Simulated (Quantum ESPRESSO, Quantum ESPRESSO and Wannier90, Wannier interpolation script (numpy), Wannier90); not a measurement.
# Spin Hall response of honeycomb sheet of SnPb

Wanted: a Wannier model of honeycomb sheet of SnPb with spin–orbit coupling and its spin Hall conductivity.

Program: Quantum ESPRESSO and Wannier90. Level of theory: PBE, plane waves, spinors with spin–orbit coupling; Wannier interpolation. Results are calculated unless marked as measured.

This is a report of a sequence of runs, with most program output left out.

**1. The structure**

The cell holds 2 atoms: 1 Sn and 1 Pb. Cell: a = 4.826 Å, b = 4.826 Å, c = 13.600 Å, α = 90.0°, β = 90.0°, γ = 120.0°. own sheet built from covalent radii, 13 A of vacuum; start for a relaxation. Vacuum lies along c.

 

**2. Coarse relaxation**

The built sheet is only a guess, so atoms and in-plane cell are relaxed first, cheaply: no spin–orbit coupling and a coarse mesh. The height of the cell is held.

The input, relax.in:

```
&control
  calculation = 'vc-relax', prefix = 'w', outdir = './tmp', pseudo_dir = './pseudo', forc_conv_thr = 2e-03, etot_conv_thr = 1e-5, nstep = 45
/
&system
  ibrav = 0, nat = 2, ntyp = 2
  ecutwfc = 65
  occupations = 'smearing', smearing = 'fd', degauss = 0.003675
/
&electrons
  conv_thr = 1e-09, mixing_beta = 0.4, electron_maxstep = 100
/
&ions
/
&cell
  cell_dofree = '2Dxy', press_conv_thr = 2.0
/
CELL_PARAMETERS angstrom
 4.8257120000 0.0000000000 0.0000000000
 -2.4128560000 4.1791900000 0.0000000000
 0.0000000000 0.0000000000 13.6000000000
ATOMIC_SPECIES
 Sn 1.0 Sn.upf
 Pb 1.0 Pb.upf
ATOMIC_POSITIONS crystal
 Sn 0.3333333300 0.6666666700 0.5220588200
 Pb 0.6666666700 0.3333333300 0.4779411800
K_POINTS automatic
 4 4 1 0 0 0
```

On the command line:

```console
$ OMP_NUM_THREADS=1 mpirun -n 4 pw.x -nk 4 -in relax.in > relax.out
```

Run time: 67 s. Hardware: 4 MPI ranks of Arm Neoverse V2, shared host; 4.4 min of CPU time.

Over 13 geometries the lattice constant goes from 4.826 to 4.840 Å and the thickness between the outer atoms from 0.60 to 0.86 Å; the total force ends at 0.0034 eV/Å.

**3. Relaxation**

A finer mesh and a tighter force limit finish the relaxation; a new start also renews the basis for the changed cell.

The input, relax.in:

```
&control
  calculation = 'vc-relax', prefix = 'w', outdir = './tmp', pseudo_dir = './pseudo', forc_conv_thr = 4e-04, etot_conv_thr = 1e-5, nstep = 45
/
&system
  ibrav = 0, nat = 2, ntyp = 2
  ecutwfc = 65
  occupations = 'smearing', smearing = 'fd', degauss = 0.003675
/
&electrons
  conv_thr = 1e-09, mixing_beta = 0.4, electron_maxstep = 100
/
&ions
/
&cell
  cell_dofree = '2Dxy', press_conv_thr = 0.5
/
CELL_PARAMETERS angstrom
 4.8396478298 0.0000000000 0.0000000000
 -2.4198239149 4.1912579660 0.0000000000
 0.0000000000 0.0000000000 13.6000000000
ATOMIC_SPECIES
 Sn 1.0 Sn.upf
 Pb 1.0 Pb.upf
ATOMIC_POSITIONS crystal
 Sn 0.3333333333 0.6666666667 0.5317542801
 Pb 0.6666666667 0.3333333333 0.4682457199
K_POINTS automatic
 5 5 1 0 0 0
```

Wall time 49 s (4 MPI ranks); 3.2 min of CPU time.

Over 6 geometries the lattice constant goes from 4.840 to 4.834 Å and the thickness between the outer atoms from 0.86 to 0.87 Å; the total force ends at 0.0094 eV/Å.

**4. The state with spin–orbit coupling**

Without spin–orbit coupling the spin Hall conductivity of a non-magnetic crystal vanishes, so the run uses two-component states. It also sets the energy scale for the windows of the Wannier step.

The input, scf.in:

```
&control
  calculation = 'scf', prefix = 'w', outdir = './tmp', pseudo_dir = './pseudo'
/
&system
  ibrav = 0, nat = 2, ntyp = 2
  ecutwfc = 61
  occupations = 'smearing', smearing = 'fd', degauss = 0.003675
  nbnd = 39
  noncolin = .true., lspinorb = .true.
/
&electrons
  conv_thr = 1e-09, mixing_beta = 0.4, mixing_mode = 'plain', electron_maxstep = 100
/
CELL_PARAMETERS angstrom
 4.83378872 0.00000000 0.00000000
 -2.41689436 4.18618383 0.00000000
 0.00000000 0.00000000 13.60000000
ATOMIC_SPECIES
 Sn 1.0 Sn.upf
 Pb 1.0 Pb.upf
ATOMIC_POSITIONS crystal
 Sn 0.33333333 0.66666667 0.53211437
 Pb 0.66666667 0.33333333 0.46788563
K_POINTS automatic
 5 5 1 0 0 0
```

On the command line:

```console
$ OMP_NUM_THREADS=1 mpirun -n 4 pw.x -nk 4 -in scf.in > scf.out
```

Wall time 33 s (4 MPI ranks).

This step gave:

```yaml
fermi_energy: -0.9362 eV
```

The run, held to time reversal, converged; its Fermi energy lies at -0.94 eV on this program's zero.

**5. States along a path**

A path that lies mostly off the mesh serves as the test of the interpolation.

The input, bands.in:

```
&control
  calculation = 'bands', prefix = 'w', outdir = './tmp', pseudo_dir = './pseudo', verbosity = 'low'
/
&system
  ibrav = 0, nat = 2, ntyp = 2
  ecutwfc = 61
  occupations = 'smearing', smearing = 'fd', degauss = 0.003675
  nbnd = 39
  noncolin = .true., lspinorb = .true.
/
&electrons
  conv_thr = 1e-09, mixing_beta = 0.4, mixing_mode = 'plain', electron_maxstep = 100, diago_full_acc = .true.
/
CELL_PARAMETERS angstrom
 4.83378872 0.00000000 0.00000000
 -2.41689436 4.18618383 0.00000000
 0.00000000 0.00000000 13.60000000
ATOMIC_SPECIES
 Sn 1.0 Sn.upf
 Pb 1.0 Pb.upf
ATOMIC_POSITIONS crystal
 Sn 0.33333333 0.66666667 0.53211437
 Pb 0.66666667 0.33333333 0.46788563
K_POINTS crystal_b
4
 0.00000000 0.00000000 0.00000000 10
 0.50000000 0.00000000 0.00000000 10
 0.33333333 0.33333333 0.00000000 10
 0.00000000 0.00000000 0.00000000 10
```

On the command line:

```console
$ OMP_NUM_THREADS=1 mpirun -n 4 pw.x -nk 4 -in bands.in > bands.out
```

Elapsed: 2.2 min, on 4 MPI ranks.

**6. States on the Wannier mesh**

This interface needs every point of a uniform mesh, without symmetry, and many empty states for the outer window.

The input, nscf.in:

```
&control
  calculation = 'nscf', prefix = 'w', outdir = './tmp', pseudo_dir = './pseudo', verbosity = 'low'
/
&system
  ibrav = 0, nat = 2, ntyp = 2
  ecutwfc = 61
  occupations = 'smearing', smearing = 'fd', degauss = 0.003675
  nbnd = 74
  noncolin = .true., lspinorb = .true.
  nosym = .true., noinv = .true.
/
&electrons
  conv_thr = 1e-09, mixing_beta = 0.4, mixing_mode = 'plain', electron_maxstep = 100, diago_full_acc = .true.
/
CELL_PARAMETERS angstrom
 4.83378872 0.00000000 0.00000000
 -2.41689436 4.18618383 0.00000000
 0.00000000 0.00000000 13.60000000
ATOMIC_SPECIES
 Sn 1.0 Sn.upf
 Pb 1.0 Pb.upf
ATOMIC_POSITIONS crystal
 Sn 0.33333333 0.66666667 0.53211437
 Pb 0.66666667 0.33333333 0.46788563
K_POINTS crystal
16
 0.0000000000 0.0000000000 0.0000000000 0.06250000
 0.0000000000 0.2500000000 0.0000000000 0.06250000
 0.0000000000 0.5000000000 0.0000000000 0.06250000
 ... (the rest of the uniform mesh)
```

On the command line:

```console
$ OMP_NUM_THREADS=1 mpirun -n 4 pw.x -nk 4 -in nscf.in > nscf.out
```

The job ended after 2.6 min (4 MPI ranks).

**7. The interface to Wannier90**

Overlaps between neighbouring points give spreads and the position operator; the spin matrices serve the spin current.

The input, pw2wan.in:

```
&inputpp
  outdir = './tmp', prefix = 'w', seedname = 'w'
  write_mmn = .true., write_amn = .true., write_spn = .true., spn_formatted = .true.
/
```

On the command line:

```console
$ OMP_NUM_THREADS=1 mpirun -n 4 pw2wannier90.x -in pw2wan.in > pw2wannier90.out
```

It took 19 s on 4 MPI ranks; 76 s of CPU time.

**8. Wannier90**

The subspace is chosen for smoothness across the zone with the frozen states kept; with no localisation steps the functions are the projections of the trial orbitals on that subspace.

The input, w.win:

```
num_wann = 16
num_bands = 54
exclude_bands = 1-20
dis_win_max = 10.22
dis_froz_max = 2.28
dis_num_iter = 100
dis_conv_tol = 1e-7
dis_mix_ratio = 0.8
num_iter = 0
conv_tol = 1e-6
conv_window = 4
num_print_cycles = 50
guiding_centres = true
spinors = true
spn_formatted = true
write_u_matrices = true
begin projections
f=0.333333,0.666667,0.532114:s;p
f=0.666667,0.333333,0.467886:s;p
end projections
begin unit_cell_cart
ang
 4.83378872 0.00000000 0.00000000
 -2.41689436 4.18618383 0.00000000
 0.00000000 0.00000000 13.60000000
end unit_cell_cart
begin atoms_frac
Sn 0.33333333 0.66666667 0.53211437
Pb 0.66666667 0.33333333 0.46788563
end atoms_frac
mp_grid = 4 4 1
begin kpoints
 0.0000000000 0.0000000000 0.0000000000
 0.0000000000 0.2500000000 0.0000000000
 0.0000000000 0.5000000000 0.0000000000
 ... (the rest of the uniform mesh)
end kpoints
```

On the command line:

```console
$ OMP_NUM_THREADS=1 mpirun -n 4 wannier90.x w > wannier90.out
```

Numbers from this step:

| Property | Result |
| --- | --- |
| gauge-invariant spread | 30.82 Å² |
| diagonal spread | 0.2073 Å² |
| off-diagonal spread | 13.10 Å² |
| total spread | 44.12 Å² |

**9. Check of the interpolation**

Before any sum the model is held against the path.

The input, w.win:

```
(the same file with)
geninterp = true
```

On the command line:

```console
$ OMP_NUM_THREADS=1 postw90.x w > geninterp.out
```

Wannier model against the run's bands. Electronic bands along the path, in eV, zero at the Fermi level; # counts the bands kept:

```
  point     #3     #4     #5     #6    #7    #8    #9   #10
      Γ  -0.89  -0.89  -0.21  -0.21  0.21  0.21  2.03  2.03
halfway  -1.77  -1.31  -1.05  -0.81  1.04  1.15  1.79  1.91
      M  -1.58  -1.58  -1.01  -1.01  0.58  0.58  1.39  1.39
halfway  -2.41  -1.99  -0.79  -0.50  0.39  0.44  2.42  2.86
      K  -2.65  -2.20  -0.42  -0.02  0.01  0.01  3.70  4.23
halfway  -1.95  -1.48  -1.28  -1.11  1.28  1.46  2.06  2.48
      Γ  -0.89  -0.89  -0.21  -0.21  0.21  0.21  2.03  2.03
```

The same for DFT:

```
point     #3     #4     #5     #6    #7    #8    #9   #10
    Γ  -0.89  -0.89  -0.21  -0.21  0.21  0.21  2.03  2.03
    M  -1.58  -1.58  -1.01  -1.01  0.58  0.58  1.39  1.39
    K  -2.81  -2.38  -0.39   0.01  0.03  0.04  3.67  3.77
    Γ  -0.89  -0.89  -0.21  -0.21  0.21  0.21  2.03  2.03
```

This step gave:

| Quantity | Value |
| --- | --- |
| miss along the path near the Fermi energy, r.m.s. | 0.0215 eV |
| miss along the path near the Fermi energy, largest | 0.1181 eV |

**10. Interpolation on dense meshes**

The spin Berry curvature peaks sharply where spin–orbit coupling splits states near the Fermi energy, so the sum is repeated on finer meshes, and a temperature smooths the occupation step.

A script takes Wannier90's subspace and gauge as they are, with no iterations of its own, and reads the exact spin matrices. Pairs of states closer than 0.02 eV are damped in the spin and orbital sums (the key broadening serves the optics alone). Meshes are rounded to multiples of the Wannier mesh, and the results are averaged over the point group, which imposes its zeros and equalities. The cell holds 13.6 Å along the normal, vacuum included. Logs give S/cm of that cell; tables and results give the sheet's conductance, and components with a current or field along the normal have no meaning.

The input, berry.in:

```
seed = w
model = wannier90
reduce_mesh = true
fermi_energy = -0.93007
temperature = 100
threads = 4
meshes = 40 40 1  84 84 1  124 124 1
outer_window = -10.82 10.22
frozen_window = -10.82 2.28
broadening = 0.1
plane = -0.5 -0.5 -0.0  1 0 0  0 1 0
plane_points = 61
filled_bands = 8
```

On the command line:

```console
$ python berry.py berry.in
```

The model follows the run's bands within 1.71 eV of the Fermi energy to 22 meV r.m.s. and 118 meV at worst, inside the 50 and 400 meV that were set as limits.

On the meshes from coarse to fine the spin Hall component z:xy at 100 K reads 2.009, 2.255 and 2.258 (hbar/e) e²/h. The last step changes it by under 1 %.

The hybrid Wannier centre by k along the second vector; 7 of 8 lines; values in fraction of the first vector:

```
k along the second vector      1      2      3      4      5      6      7
                    0.000  0.301  0.301  0.424  0.424  0.599  0.599  0.699
                    0.033  0.214  0.336  0.393  0.456  0.568   0.62  0.664
                    0.083  0.109  0.353  0.381  0.461  0.548   0.63  0.648
                    0.117  0.071  0.359   0.38   0.46  0.544  0.631  0.643
                    0.167  0.039  0.365   0.38   0.46   0.54  0.631  0.637
                    0.200  0.027  0.367  0.381   0.46  0.538   0.63  0.635
                    0.233  0.022  0.367  0.383   0.46  0.538  0.627  0.635
                    0.283  0.028  0.358  0.387  0.458  0.542  0.622  0.641
                    0.317  0.048  0.336  0.395  0.453  0.552  0.614  0.657
                    0.367  0.155  0.253  0.423  0.442  0.576  0.592  0.752
                    0.400  0.184  0.234  0.431  0.442  0.575  0.584  0.765
                    0.433    0.2  0.228  0.437  0.444  0.573  0.577  0.768
                    0.483  0.216  0.222  0.443  0.444  0.571  0.572   0.77
                    0.517  0.216  0.222  0.443  0.444  0.571  0.572   0.77
                    0.567    0.2  0.228  0.437  0.444  0.573  0.577  0.768
                    0.600  0.184  0.234  0.431  0.442  0.575  0.584  0.765
                    0.633  0.155  0.253  0.423  0.442  0.576  0.592  0.752
                    0.683  0.048  0.336  0.395  0.453  0.552  0.614  0.657
                    0.717  0.028  0.358  0.387  0.458  0.542  0.622  0.641
                    0.767  0.022  0.367  0.383   0.46  0.538  0.627  0.635
                    0.800  0.027  0.367  0.381   0.46  0.538   0.63  0.635
                    0.833  0.039  0.365   0.38   0.46   0.54  0.631  0.637
                    0.883  0.071  0.359   0.38   0.46  0.544  0.631  0.643
                    0.917  0.109  0.353  0.381  0.461  0.548   0.63  0.648
                    0.967  0.214  0.336  0.393  0.456  0.568   0.62  0.664
                    1.000  0.301  0.301  0.424  0.424  0.599  0.599  0.699
```

The lowest 8 bands of the model come within 52 meV of the next, too close against the model's miss for its index to be trusted.

T = 100 K, mesh [124, 124, 1]. Table of spin Hall conductivity, z:xy by shift of the Fermi energy, zero at the neutral filling:

```
shift of the Fermi energy (eV)  spin Hall conductivity, z:xy ((hbar/e) e²/h)
                         -1.50                                         0.071
                         -1.40                                         0.484
                         -1.30                                         0.836
                         -1.20                                         0.056
                         -1.10                                         0.982
                         -1.00                                          0.89
                         -0.90                                         0.896
                         -0.80                                          1.22
                         -0.65                                          1.57
                         -0.55                                          1.57
                         -0.45                                          1.50
                         -0.35                                          1.46
                         -0.25                                          1.47
                         -0.15                                          1.60
                         -0.05                                          2.09
                          0.00                                          2.26
                          0.05                                         0.869
                          0.15                                          0.68
                          0.25                                         0.342
                          0.35                                        -0.059
                          0.45                                        -0.075
                          0.55                                         0.553
                          0.65                                         0.314
                          0.80                                           0.3
                          0.90                                         0.328
                          1.00                                         0.344
                          1.10                                         0.133
                          1.20                                         0.569
                          1.30                                          1.31
                          1.40                                          1.38
                          1.50                                          1.14
```

Sign(Ω) log10(1 + |Ω|/Å²), Ω along z of the filled states over k along [1.0, 0.0, 0.0] and k along [0.0, 1.0, 0.0].

Ten even steps from '0' (-1.05) to '9' (1.05), each cell a mean:
```
543344444444334566656666666665
654444444444434566656667666666
665444444444444566556678877666
655554344444444555556675168766
555555433444434555555567348766
555555543333334555555556667765
555555665322223565555555666665
555555566642113676555555556665
555555566775101787665555556666
665555666789810899776655566666
555555556678994898766555555555
444444444332101500123344444444
333334443322001981012333444433
333344444433212898422334444444
433344444444323688753334444444
433333444444434677776433444444
432233344444444566666654444444
332156234444444565555665444444
332138423344444555555556544443
333221123344334555555555555433
333333233343334565555555555543
433333333343334566555555556654
```
Columns: k along [1.0, 0.0, 0.0] from -0.5 to 0.5; rows upwards: k along [0.0, 1.0, 0.0] from -0.5 to 0.5.

**11. Spin Hall conductivity by postw90**

postw90 gives one component by its own formula, as a check of size and sign.

The input, w.win:

```
(the same file with)
berry = true
berry_task = shc
shc_method = qiao
berry_kmesh = 36 36 1
shc_alpha = 1
shc_beta = 2
shc_gamma = 3
kubo_adpt_smr = false
kubo_smr_fixed_en_width = 0.02
fermi_energy_min = -1.9301
fermi_energy_max = 0.0699
fermi_energy_step = 0.1
```

On the command line:

```console
$ OMP_NUM_THREADS=1 mpirun -n 4 postw90.x w > shc.out
```

T = 0 K, mesh [36, 36, 1]. Table of spin Hall conductivity, z:xy by shift of the Fermi energy, zero at the Fermi energy typed for the model:

```
shift of the Fermi energy (eV)  spin Hall conductivity, z:xy ((hbar/e) e²/h)
                        -1.000                                         0.924
                        -0.900                                         0.949
                        -0.800                                          1.24
                        -0.700                                          1.63
                        -0.600                                          1.68
                        -0.500                                          1.62
                        -0.400                                          1.53
                        -0.300                                          1.50
                        -0.200                                          1.54
                        -0.100                                          1.85
                         0.000                                          5.09
                         0.100                                         0.629
                         0.200                                         0.735
                         0.300                                         0.559
                         0.400                                         0.048
                         0.500                                         0.654
                         0.600                                         0.172
                         0.700                                         0.301
                         0.800                                         0.211
                         0.900                                         0.206
                         1.000                                         0.279
```

The scan is centred on the Fermi energy typed for the model. At zero temperature and on this coarse mesh it is a rough check: at zero shift it gives 5.086 against 2.258 from the script's dense sum.

**12. Size in conductance quanta**

The log gives 643.3 (ħ/e) × S/cm for a cell 13.60 Å high. A sheet's conductance is that value times the height: 643.3 S/cm × 13.60×10⁻⁸ cm = 8.749×10⁻⁵ S. One quantum is e²/h = 3.874×10⁻⁵ S, so the sheet carries 2.258 (ħ/e) × e²/h, whatever the vacuum.

**13. Summary of results**

```
spin Hall conductivity z:xy (spin:current,field) at 100 K : 2.258 (hbar/e) e²/h
Wannier functions                                         : 16, miss along the path 22 meV r.m.s. near the Fermi energy
```

In words: The spin Hall conductivity z:xy is 2.26 (hbar/e) e²/h. At zero shift the Fermi energy lies in a gap of the bulk bands; the shifted values stand for doped samples. The curvature is concentrated in small spots (up to 1030 Å² on the map), which is why the sums need dense meshes. Only the intrinsic part is computed; wherever there are carriers, scattering adds side-jump and skew parts of either sign.

[Logs and program files are shortened in this print: banners, set-up blocks, solver, clock and traceback lines can be left out without a mark of their own.]

[Logs are printed without paths, hosts, clocks, repeated set-up lines and the standing remarks that a program may print on its own settings, such as how far it seeks lower states.]

[Hosts, paths, dates, database ids (printed as entryN), source tags and the programs' standing remarks are cut or masked in the printed files.]

[Where a cell is said to come from a database of computed structures, the database is the Materials Project.]

[Lattice constants of own cells that a recipe calls measured were typed without a cited source.]

[This study's Quantum ESPRESSO runs used version 7.5.]
